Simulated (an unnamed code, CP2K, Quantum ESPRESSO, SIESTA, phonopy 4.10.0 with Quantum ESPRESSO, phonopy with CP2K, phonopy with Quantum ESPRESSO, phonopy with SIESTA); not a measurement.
# TaAl (Pm-3m): zone-centre modes from displaced atoms

Is this structure of TaAl (Pm-3m) stable at the zone centre, and do the programs agree?

Program: Quantum ESPRESSO 7.5. Level of theory: DFT PBE, scalar-relativistic, plane waves, SSSP efficiency pseudopotentials (first level). Results are calculated unless marked as measured.

The structure was built from a prototype and need not be the compound's stable phase.

**1. Starting point**

It takes space group Pm-3m (No. 221, cubic). The conventional cell has a = 3.200 Å, b = 3.200 Å, c = 3.200 Å, α = 90.00°, β = 90.00°, γ = 90.00°. Nearest to Al lie 8 Ta at 2.77 Å. Ta has 8 Al at 2.77 Å nearest. Farther neighbours are not listed.

**2. A probe with smearing**

A cheap run with smearing and empty bands tells whether the crystal has a gap, which sets the smearing width and the k meshes later on.

This step: DFT PBE, scalar-relativistic, plane waves, PAW; PAW set soft_1 (unnamed code).

The input, input.yaml:

```yaml
crystal:
  lattice:
    - [3.20022785, 0.0, 0.0]
    - [0.0, 3.20022785, 0.0]
    - [0.0, 0.0, 3.20022785]
  atoms:
    - { symbol: Al, position: [0.0, 0.0, 0.0] }
    - { symbol: Ta, position: [0.5, 0.5, 0.5] }
kpoints:
  mp_grid: { grid: [6, 6, 6] }
hamiltonian:
  xc: pbe
  pseudopotentials: { kind: paw, paw: { folder: soft_1 } }
scf:
  occupations: { method: gaussian, width: 0.1 }
output:
  forces: true
  stress: true
  eigenvalues: true
```

Command:

```console
dft run input.yaml --threads 4 --pin off --max-ram 9216MiB --backend cpu --events-out ev --progress --plain --runs-dir out
```

Numbers of over 12 decimals in the logs are rounded to 6 here.

Log:

```text
Engine: dft, aarch64-unknown-linux-gnu
Pseudopotentials: kind: paw
Pseudopotential: Al, paw, valence charge 3, recommended cutoff 420 eV (normal), soft_1/Al.paw
Pseudopotential: Ta, paw, valence charge 13, recommended cutoff 420 eV (normal), soft_1/Ta.paw
Functional definition: PBE
  parameter kappa = 0.804
  parameter beta = 0.066725
  exchange = pbe_x(kappa = kappa, mu = beta*pi^2/3)
  correlation = pbe_c(beta = beta)
Crystal: 2 atoms, lattice volume = 32.775 Å³
Basis set: ecut = 420 eV, 619 PW (Γ), exchange–correlation on 48×48×48 points (8 copies of the dense FFT grid, shifted against one another)
Bands: 12, of which v1, the nominal top of the filled ones, is band 8 counted from 1 (7 counted from 0)
Symmetry: 48 space group operations
Space group: Pm-3m (ITA 221), of the structure as read, at distance tolerance 3.2e-5 Å
k-points: 20 of 216
Non-local potential: Al, projectors of the file, l = 0: 2, l = 1: 2, l = 2: 1
[...]
E_aug_tail   = 0.000092  (compensation charges beyond the density's cutoff)
  E_ewald      = -1276.955039
  E_smearing   = -0.006448  (= −TS)
  E_closure    = -0.000000  (closes the sum)
  Σ components = -10470.557666   (vs F -10470.557666, Δ=0.00e0)
--- Forces (eV/Å), atoms counted from 1 ---
  atom   1  Al    -0.00000000     0.00000000     0.00000000
  atom   2  Ta     0.00000000    -0.00000000    -0.00000000
  max |Σ_I F_I| component: 3.37e-29 eV/Å
--- Stress (GPa, compression-positive) ---
        3.733349       0.000000       0.000000
        0.000000       3.733349       0.000000
        0.000000       0.000000       3.733349
  P = ⅓ Tr σ = 3.7333 GPa (37.333 kbar)
--- Band table (eV; the first three rows and the last of 20) ---
  k-point 0: bands = [... 4 lower, 4.3513, 11.8541, 11.8541, 17.1160, 17.1160, 17.1160, 18.7417, 18.7417]
  k-point 1: bands = [... 4 lower, 4.8622, 11.7700, 12.0854, 15.8496, 15.8496, 17.2264, 17.7253, 20.2495]
  k-point 2: bands = [... 4 lower, 6.2698, 10.5285, 12.6332, 14.5986, 14.5986, 17.4617, 17.9687, 21.2069]
  k-point 19: bands = [... 4 lower, 10.2470, 10.2470, 10.2470, 14.6157, 17.7659, 17.7659, 17.7659, 19.3781]
[key lines of the parts left out:]
SCF converged after 6 iterations
Free energy (F): -10470.557666 eV
Fermi energy:    14.550754 eV
```

Run time: 0.48 s. Hardware: 4 threads of Arm Neoverse V1, shared host; peak memory 0.23 GiB.

Worked out from the results:

```
pressure          : 3.733 GPa
volume per atom   : 16.39 Å³
gap on the k-mesh : 0 eV
```

No gap opens on this mesh, so smearing is kept; the start stands at 3.7 GPa.

**3. The level's own cell, Quantum ESPRESSO PBE**

A level has its own equilibrium cell, which is sought here; levels that aren't relaxed below take the first one's cell. Plane waves with SSSP efficiency potentials: the basis doesn't move with the atoms and converges with the cutoff.

This step: DFT PBE, scalar-relativistic, plane waves, SSSP efficiency pseudopotentials (Quantum ESPRESSO 7.5).

The input, relax.py:

```python
import os
import numpy as np
from ase.io import read, write
from ase.calculators.espresso import Espresso, EspressoProfile
from ase.constraints import FixSymmetry
from ase.optimize import BFGS
from ase.filters import FrechetCellFilter

def calculator(label):
    return Espresso(profile=EspressoProfile(command='mpirun -n 4 pw.x -nk 4', pseudo_dir=os.path.abspath('pseudo')), directory=label,
                    pseudopotentials={'Al': 'Al.upf', 'Ta': 'Ta.upf'}, kpts=(14, 14, 14),
                    input_data=dict(ecutwfc=61.0, ecutrho=488.0, occupations='smearing', smearing='fd', degauss=0.00735, conv_thr=1e-10,
                                    mixing_beta=0.7, electron_maxstep=200, tprnfor=True, tstress=True, disk_io='none'))

atoms = read('POSCAR')
atoms.set_constraint(FixSymmetry(atoms, symprec=1e-3))
atoms.calc = calculator('relax')
opt = BFGS(FrechetCellFilter(atoms), trajectory='relax.traj')
if not opt.run(fmax=0.002, steps=80):
    raise RuntimeError('relaxation not converged')
print('cell', atoms.cell.cellpar().round(4), 'volume per atom', round(atoms.get_volume() / len(atoms), 4))
```

The input, POSCAR:

```
Al Ta
 1.0000000000000000
     3.2002278500000001    0.0000000000000000    0.0000000000000000
     0.0000000000000000    3.2002278500000001    0.0000000000000000
     0.0000000000000000    0.0000000000000000    3.2002278500000001
 Al  Ta 
   1   1
Direct
  0.0000000000000000  0.0000000000000000  0.0000000000000000
  0.5000000000000000  0.5000000000000000  0.5000000000000000
```

Command:

```console
python relax.py
```

Log:

```text
[clock times left out]
Step          Energy          fmax
BFGS:    0    -2467.715024        0.390121
BFGS:    1    -2467.720421        0.250894
BFGS:    2    -2467.724349        0.005930
BFGS:    3    -2467.724353        0.000092
cell [ 3.2257  3.2257  3.2257 90.     90.     90.    ] volume per atom 16.782
```

Step by step:

```tsv
step	energy less that of the first step (eV)	volume (Å³)
1	0.0000	32.78
2	-0.0054	33.05
3	-0.0093	33.55
4	-0.0093	33.56
```

```tsv
conventional cell, symmetrised	before	after	change
a (Å)	3.200	3.226	+0.8 %
b (Å)	3.200	3.226	+0.8 %
c (Å)	3.200	3.226	+0.8 %
volume (Å³/atom)	16.39	16.78	+2.4 %
```

The relaxed structure:

```cif
data_structure
_symmetry_space_group_name_H-M 'P 1'
_symmetry_Int_Tables_number 1
_cell_length_a 3.2257
_cell_length_b 3.2257
_cell_length_c 3.2257
_cell_angle_alpha 90.000
_cell_angle_beta 90.000
_cell_angle_gamma 90.000
_cell_volume 33.56
loop_
_atom_site_label
_atom_site_type_symbol
_atom_site_fract_x
_atom_site_fract_y
_atom_site_fract_z
_atom_site_occupancy
Al1 Al 0.00000 0.00000 0.00000 1
Ta2 Ta 0.50000 0.50000 0.50000 1
```

Worked out from the results:

- volume per atom: 16.78 Å³

The cutoff is raised for this step, since the stress converges more slowly than the forces and a low one would shrink the cell.

**4. Displaced cells, Quantum ESPRESSO PBE (own cell)**

At the zone centre all cells move alike, so single atoms of the unit cell are moved, by 0.01 Å along the few directions that symmetry leaves unlike.

The input, forces.py:

```python
import os
import numpy as np
from ase.io import read, write
from ase.calculators.espresso import Espresso, EspressoProfile
from glob import glob

def calculator(label):
    return Espresso(profile=EspressoProfile(command='mpirun -n 4 pw.x -nk 4', pseudo_dir=os.path.abspath('pseudo')), directory=label,
                    pseudopotentials={'Al': 'Al.upf', 'Ta': 'Ta.upf'}, kpts=(14, 14, 14),
                    input_data=dict(ecutwfc=45.0, ecutrho=360.0, occupations='smearing', smearing='fd', degauss=0.00735, conv_thr=1e-10,
                                    mixing_beta=0.7, electron_maxstep=200, tprnfor=True, tstress=False, disk_io='none'))

forces = []
for name in sorted(glob('POSCAR-*')):
    atoms = read(name, format='vasp')
    atoms.calc = calculator(name.replace('POSCAR', 'disp'))
    forces.append(atoms.get_forces())
    print(name, 'energy', round(atoms.get_potential_energy(), 6), 'eV  largest force', round(float(abs(forces[-1]).max()), 5), 'eV/A', flush=True)
np.save('forces.npy', np.array(forces))
```

The input, POSCAR:

```
Al Ta
 1.0000000000000000
     3.2257056999999998    0.0000000000000000    0.0000000000000000
     0.0000000000000000    3.2257056999999998    0.0000000000000000
     0.0000000000000000    0.0000000000000000    3.2257056999999998
 Al  Ta 
   1   1
Direct
  0.0000000000000000  0.0000000000000000  0.0000000000000000
  0.5000000000000000  0.5000000000000000  0.5000000000000000
```

The input, displace.py:

```python
import phonopy
from phonopy.interface.calculator import read_crystal_structure, write_supercells_with_displacements

cell, info = read_crystal_structure('POSCAR', interface_mode='vasp')
ph = phonopy.Phonopy(cell, supercell_matrix=[1, 1, 1], primitive_matrix='P')
ph.generate_displacements(distance=0.01)
write_supercells_with_displacements('vasp', ph.supercell, ph.supercells_with_displacements)
ph.save('phonopy_disp.yaml')
print(len(ph.supercells_with_displacements), 'displaced supercells of', len(ph.supercell), 'atoms')
```

Command:

```console
python displace.py
python forces.py
```

Log:

```text
POSCAR-001 energy -2467.709765 eV  largest force 0.07046 eV/A
POSCAR-002 energy -2467.709765 eV  largest force 0.07047 eV/A
```

The largest force component is 0.070 eV/Å. The forces are taken at 45 Ry, well under the cutoff of the relaxation, so they carry a larger basis error.

**5. Force constants by phonopy, Quantum ESPRESSO PBE (own cell)**

Forces over shifts give the constants, symmetry fills in the rest, and the drift of the forces is removed so that the acoustic modes vanish at Γ.

The input, phonons.py:

```python
import numpy as np
import phonopy

ph = phonopy.load('phonopy_disp.yaml', produce_fc=False, is_nac=False)
f = np.load('forces.npy')
ph.forces = f - f.mean(axis=1, keepdims=True)
ph.produce_force_constants()
ph.symmetrize_force_constants()
ph.run_qpoints([[0, 0, 0]])
print('THz', np.round(ph.qpoints.frequencies[0], 3))
ph.set_irreps([0, 0, 0], degeneracy_tolerance=0.05)
ph.show_irreps()
```

Command:

```console
python phonons.py
```

Log:

```text
THz [0.    0.    0.    8.564 8.564 8.564]

-------------------------------
  Irreducible representations
-------------------------------
q-point: [0. 0. 0.]
Point group: m-3m
Point group at q-point: m-3m

Original rotation matrices:

     1         2         3         4         5         6
 --------  --------  --------  --------  --------  --------
  1  0  0  -1  0  0   0 -1  0   0  1  0  -1  0  0   1  0  0
  0  1  0   0 -1  0   1  0  0  -1  0  0   0 -1  0   0  1  0
  0  0  1   0  0 -1   0  0  1   0  0 -1   0  0  1   0  0 -1

     7         8         9        10        11        12
 --------  --------  --------  --------  --------  --------
  0  1  0   0 -1  0   1  0  0  -1  0  0   0 -1  0   0  1  0
 -1  0  0   1  0  0   0 -1  0   0  1  0  -1  0  0   1  0  0
  0  0  1   0  0 -1   0  0 -1   0  0  1   0  0 -1   0  0  1

    13        14        15        16        17        18
 --------  --------  --------  --------  --------  --------
 -1  0  0   1  0  0   0  1  0   0 -1  0   0  0  1   0  0 -1
  0  1  0   0 -1  0   1  0  0  -1  0  0   1  0  0  -1  0  0
  0  0 -1   0  0  1   0  0 -1   0  0  1   0  1  0   0 -1  0

    19        20        21        22        23        24
 --------  --------  --------  --------  --------  --------
  0  0  1   0  0 -1   0  0  1   0  0 -1   0  0  1   0  0 -1
  0 -1  0   0  1  0  -1  0  0   1  0  0   0  1  0   0 -1  0
  1  0  0  -1  0  0   0 -1  0   0  1  0  -1  0  0   1  0  0

    25        26        27        28        29        30
 --------  --------  --------  --------  --------  --------
  0  0 -1   0  0  1   0  0 -1   0  0  1   0  0 -1   0  0  1
  1  0  0  -1  0  0   0 -1  0   0  1  0  -1  0  0   1  0  0
  0 -1  0   0  1  0  -1  0  0   1  0  0   0  1  0   0 -1  0

    31        32        33        34        35        36
 --------  --------  --------  --------  --------  --------
  0  0 -1   0  0  1   0  1  0   0 -1  0   1  0  0  -1  0  0
[...]
37        38        39        40        41        42
 --------  --------  --------  --------  --------  --------
[...]
43        44        45        46        47        48
 --------  --------  --------  --------  --------  --------
[...]
Transformation matrix:

 1.000  0.000  0.000
 0.000  1.000  0.000
 0.000  0.000  1.000

Rotation matrices after transformation matrix:

     E         i        C4        S4       C4^2       sgh
 --------  --------  --------  --------  --------  --------
[...]
C4        S4       C4^2       sgh       C2        sgd
 --------  --------  --------  --------  --------  --------
[...]
C4^2       sgh       C2        sgd       C3        S6
 --------  --------  --------  --------  --------  --------
[...]
C2        sgd       C3        S6        C4        S4
 --------  --------  --------  --------  --------  --------
[...]
C3        S6        C2        sgd       C3        S6
 --------  --------  --------  --------  --------  --------
[...]
C4        S4        C3        S6        C4        S4
 --------  --------  --------  --------  --------  --------
[...]
0  1  0   0 -1  0   0  0  1   0  0 -1   0  0  1   0  0 -1
  1  0  0  -1  0  0   1  0  0  -1  0  0   0 -1  0   0  1  0

    C3        S6        C2        sgd       C3        S6
 --------  --------  --------  --------  --------  --------
  0 -1  0   0  1  0  -1  0  0   1  0  0   0 -1  0   0  1  0
  0  0  1   0  0 -1   0  0  1   0  0 -1   0  0 -1   0  0  1
 -1  0  0   1  0  0   0  1  0   0 -1  0   1  0  0  -1  0  0

    C2        sgd       C3        S6        C4        S4
 --------  --------  --------  --------  --------  --------
 -1  0  0   1  0  0   0  1  0   0 -1  0   1  0  0  -1  0  0
  0  0 -1   0  0  1   0  0 -1   0  0  1   0  0 -1   0  0  1
  0 -1  0   0  1  0  -1  0  0   1  0  0   0  1  0   0 -1  0

Character table:

  1 (  -0.000): T1u
    ( 3,   0.0) ( 3, 180.0) ( 1,   0.0) ( 1, 180.0) ( 1, 180.0) ( 1,   0.0)
    ( 1,   0.0) ( 1, 180.0) ( 1, 180.0) ( 1,   0.0) ( 1, 180.0) ( 1,   0.0)
    ( 1, 180.0) ( 1,   0.0) ( 1, 180.0) ( 1,   0.0) ( 0,   0.0) ( 0,   0.0)
    ( 1, 180.0) ( 1,   0.0) ( 0,   0.0) ( 0,   0.0) ( 1,   0.0) ( 1, 180.0)
    ( 0,   0.0) ( 0,   0.0) ( 1, 180.0) ( 1,   0.0) ( 0,   0.0) ( 0,   0.0)
    ( 1,   0.0) ( 1, 180.0) ( 0,   0.0) ( 0,   0.0) ( 1,   0.0) ( 1, 180.0)
    ( 0,   0.0) ( 0,   0.0) ( 1, 180.0) ( 1,   0.0) ( 0,   0.0) ( 0,   0.0)
    ( 1, 180.0) ( 1,   0.0) ( 0,   0.0) ( 0,   0.0) ( 1,   0.0) ( 1, 180.0)

  4 (   8.564): T1u
    ( 3,   0.0) ( 3, 180.0) ( 1,   0.0) ( 1, 180.0) ( 1, 180.0) ( 1,   0.0)
    ( 1,   0.0) ( 1, 180.0) ( 1, 180.0) ( 1,   0.0) ( 1, 180.0) ( 1,   0.0)
    ( 1, 180.0) ( 1,   0.0) ( 1, 180.0) ( 1,   0.0) ( 0,   0.0) ( 0,   0.0)
    ( 1, 180.0) ( 1,   0.0) ( 0,   0.0) ( 0,   0.0) ( 1,   0.0) ( 1, 180.0)
    ( 0,   0.0) ( 0,   0.0) ( 1, 180.0) ( 1,   0.0) ( 0,   0.0) ( 0,   0.0)
    ( 1,   0.0) ( 1, 180.0) ( 0,   0.0) ( 0,   0.0) ( 1,   0.0) ( 1, 180.0)
    ( 0,   0.0) ( 0,   0.0) ( 1, 180.0) ( 1,   0.0) ( 0,   0.0) ( 0,   0.0)
    ( 1, 180.0) ( 1,   0.0) ( 0,   0.0) ( 0,   0.0) ( 1,   0.0) ( 1, 180.0)
```

Numbers from this step:

```
highest optical zone-centre mode (no LO-TO term) : 285.7 cm⁻¹
lowest optical zone-centre mode                  : 285.7 cm⁻¹
```

No LO-TO term; unit eigenvectors of the mass-weighted matrix. Modes at Γ, with each element's share of the kinetic energy:

```tsv
mode	frequency (cm⁻¹)	symmetry	Al %	Ta %
1	0.0	T1u	13	87
2	0.0	T1u	13	87
3	0.0	T1u	13	87
4	285.7	T1u	87	13
5	285.7	T1u	87	13
6	285.7	T1u	87	13
```

Displacements in mode 5 (285.7 cm⁻¹), the largest set to 1:
```
Al1  0.00  0.00  1.00
Ta2  0.00  0.00 -0.15
```

The lowest optical mode at Γ lies at 286 cm⁻¹.

**6. The level's own cell, CP2K PBE DZVP-MOLOPT-SR-GTH**

A level has its own equilibrium cell, which is sought here; levels that aren't relaxed below take the first one's cell. Gaussian orbitals (DZVP-MOLOPT-SR-GTH) carry the states and a plane-wave grid the density; both limit the forces.

This step: DFT PBE, Gaussian and plane waves, DZVP-MOLOPT-SR-GTH basis, GTH pseudopotentials (CP2K 2026.2).

The input, relax.py:

```python
import os
import numpy as np
from ase.io import read, write
from ase.units import Rydberg
from ase.calculators.cp2k import CP2K
from ase.constraints import FixSymmetry
from ase.optimize import BFGS
from ase.filters import FrechetCellFilter

INP = '''&FORCE_EVAL
 &DFT
  &XC
   &XC_FUNCTIONAL PBE
   &END
  &END
  &MGRID
   REL_CUTOFF 60
  &END
  &QS
   EPS_DEFAULT 1E-12
  &END
  &KPOINTS
   SCHEME MONKHORST-PACK 14 14 14
   GAMMA_CENTERED T
  &END
  &SCF
   EPS_SCF 2E-8
   SCF_GUESS ATOMIC
   ADDED_MOS 8
   &DIAGONALIZATION
   &END
   &MIXING
    METHOD BROYDEN_MIXING
    ALPHA 0.2
    NBUFFER 10
   &END
   &SMEAR
    METHOD FERMI_DIRAC
    ELECTRONIC_TEMPERATURE 1160
   &END
  &END
 &END
&END'''

def calculator(label):
    return CP2K(command='mpirun -n 4 cp2k.psmp -s', label=label, xc=None, basis_set='DZVP-MOLOPT-SR-GTH', basis_set_file='BASIS_MOLOPT',
                potential_file='GTH_POTENTIALS', pseudo_potential='GTH-PBE', cutoff=800 * Rydberg, max_scf=200,
                stress_tensor=True, print_level='MEDIUM', inp=INP)

atoms = read('POSCAR')
atoms.set_constraint(FixSymmetry(atoms, symprec=1e-3))
atoms.calc = calculator('relax')
opt = BFGS(FrechetCellFilter(atoms), trajectory='relax.traj')
if not opt.run(fmax=0.002, steps=80):
    raise RuntimeError('relaxation not converged')
print('cell', atoms.cell.cellpar().round(4), 'volume per atom', round(atoms.get_volume() / len(atoms), 4))
```

POSCAR is that of step 4.

Command:

```console
python relax.py
```

Log:

```text
[clock times left out]
Step          Energy          fmax
BFGS:    0    -1640.809813        0.029605
BFGS:    1    -1640.809845        0.019717
BFGS:    2    -1640.809869        0.000038
cell [ 3.2237  3.2237  3.2237 90.     90.     90.    ] volume per atom 16.7502
```

Hardly anything moved in the relaxation; the energy changed by under 0.2 meV an atom.

Worked out from the results:

```
volume per atom : 16.75 Å³
```

Its volume is 0.2 % below that of the first level.

**7. Forces on displaced atoms, CP2K PBE DZVP-MOLOPT-SR-GTH (own cell)**

The input, forces.py:

```python
import os
import numpy as np
from ase.io import read, write
from ase.units import Rydberg
from ase.calculators.cp2k import CP2K
from glob import glob

INP = '''&FORCE_EVAL
 &DFT
  &XC
   &XC_FUNCTIONAL PBE
   &END
  &END
  &MGRID
   REL_CUTOFF 60
  &END
  &QS
   EPS_DEFAULT 1E-12
  &END
  &KPOINTS
   SCHEME MONKHORST-PACK 14 14 14
   GAMMA_CENTERED T
  &END
  &SCF
   EPS_SCF 2E-8
   SCF_GUESS ATOMIC
   ADDED_MOS 8
   &DIAGONALIZATION
   &END
   &MIXING
    METHOD BROYDEN_MIXING
    ALPHA 0.2
    NBUFFER 10
   &END
   &SMEAR
    METHOD FERMI_DIRAC
    ELECTRONIC_TEMPERATURE 1160
   &END
  &END
 &END
&END'''

def calculator(label):
    return CP2K(command='mpirun -n 4 cp2k.psmp -s', label=label, xc=None, basis_set='DZVP-MOLOPT-SR-GTH', basis_set_file='BASIS_MOLOPT',
                potential_file='GTH_POTENTIALS', pseudo_potential='GTH-PBE', cutoff=800 * Rydberg, max_scf=200,
                stress_tensor=False, print_level='MEDIUM', inp=INP)

forces = []
for name in sorted(glob('POSCAR-*')):
    atoms = read(name, format='vasp')
    atoms.calc = calculator(name.replace('POSCAR', 'disp'))
    forces.append(atoms.get_forces())
    print(name, 'energy', round(atoms.get_potential_energy(), 6), 'eV  largest force', round(float(abs(forces[-1]).max()), 5), 'eV/A', flush=True)
    atoms.calc.close()
np.save('forces.npy', np.array(forces))
```

The input, POSCAR:

```
Al Ta
 1.0000000000000000
     3.2236640999999993    0.0000000000000000    0.0000000000000000
     0.0000000000000000    3.2236640999999993    0.0000000000000000
     0.0000000000000000    0.0000000000000000    3.2236640999999993
 Al  Ta 
   1   1
Direct
  0.0000000000000000  0.0000000000000000  0.0000000000000000
  0.5000000000000000  0.5000000000000000  0.5000000000000000
```

displace.py is that of step 4.

Command:

```console
python displace.py
python forces.py
```

Log:

```text
POSCAR-001 energy -1640.809521 eV  largest force 0.0696 eV/A
POSCAR-002 energy -1640.809522 eV  largest force 0.0696 eV/A
```

Numbers from this step:

```yaml
net_force_left_over_by_displaced_cell: 0, 2.00e-5 eV/Å
```

The largest force component is 0.070 eV/Å.

(Continued in part 2 of 2.)

[Host names and launcher messages were left out of these logs when they were recorded.]

[Logs are printed without paths, hosts, clocks, repeated set-up lines and the standing remarks that a program may print on its own settings, such as how far it seeks lower states.]

[Hosts, paths, dates, database ids (printed as entryN), source tags and the programs' standing remarks are cut or masked in the printed files.]
